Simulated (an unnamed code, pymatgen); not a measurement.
**From a powder pattern to the unit cell**

Radiation: neutrons of λ = 1.1545 Å. One phase. It contains N and Be. Its calculated density is 2.25 g/cm³.

Simulated with pymatgen: kinematic powder neutron diffraction, constant wavelength, bound coherent scattering lengths of natural elements, Lorentz factor 1/(sin² θ cos θ), nuclear scattering alone; no thermal factor. In this Laue class inequivalent planes fall at the same angle; a line is named by one strong member, which may differ between radiations. Listed are all lines between 1° and 60°.

```
2θ (°)   d (Å)      I
21.425  3.1055   25.1
29.101  2.2977   18.5
31.808  2.1065    0.8
34.044  1.9719    9.0
36.199  1.8581  100.0
38.674  1.7433   12.3
43.649  1.5527    5.8
47.279  1.4396   67.5
49.816  1.3706    7.0
49.849  1.3698    0.4
50.911  1.3430   12.8
55.013  1.2499    9.6
56.671  1.2162   60.2
57.957  1.1915    0.3
```

Q: What are the crystal system, the lattice parameters and the possible space groups?

The lines index on hexagonal axes, where 1/d² = 4(h² + hk + k²)/(3a²) + l²/c². Least squares over the listed lines gives 4/(3a²) = 0.075118 and 1/c² = 0.007144 Å⁻².

```
2θ (°)  1/d² obs  hkl  1/d² calc
21.425   0.10369  012    0.10369
29.101   0.18942  104    0.18942
31.808   0.22535  110    0.22535
34.044   0.25718  006    0.25717
36.199   0.28964  113    0.28965
38.674   0.32904  202    0.32905
43.649   0.41477  024    0.41477
47.279   0.48252  116    0.48253
49.816   0.53232  018    0.53232
49.849   0.53298  211    0.53297
50.911   0.55440  122    0.55440
55.013   0.64014  214    0.64013
56.671   0.67607  300    0.67606
57.957   0.70441  125    0.70442
```

Cell: a = 4.2131 Å, c = 11.8314 Å; volume 181.9 Å³.

All indices obey -h+k+l=3n, so the lattice is rhombohedrally centred (R). Further conditions: 0kl: l=2n (conditions on zones mark glide planes, those on rows screw axes). Absences alone leave R3c and R-3c; intensities must choose among them.

The cell's mass is ρV/1.6605 = 246 u, which 6 × Be3N (41.04 u each) matches.

The structure behind the pattern is Be3N in R-3c (no. 167):

| site | atom | x | y | z |
| --- | --- | --- | --- | --- |
| 6b | N | 2/3 | 1/3 | 1/3 |
| 18e | Be | 0.3257 | 0.3257 | 1/4 |

The structure is made up (other elements in a known structure type) and was relaxed with DFT (PBEsol) in that symmetry; it need not be stable.

Measured cost of the runs behind these results (Be3N), all on 4 threads of AMD EPYC 7B13 (Zen 3), shared host:

| program | run | level | atoms | k-mesh | cutoff | wall time |
| --- | --- | --- | --- | --- | --- | --- |
| pymatgen | neutron powder pattern | – | – | – | – | 1.7 s |
| unnamed code | cell relaxation | PBEsol | 8 | 7×7×7 | 420 eV | 6.3 s |

[Logs are printed without paths, hosts, clocks, repeated set-up lines and the standing remarks that a program may print on its own settings, such as how far it seeks lower states.]

[A formula made up here can match a known compound.]
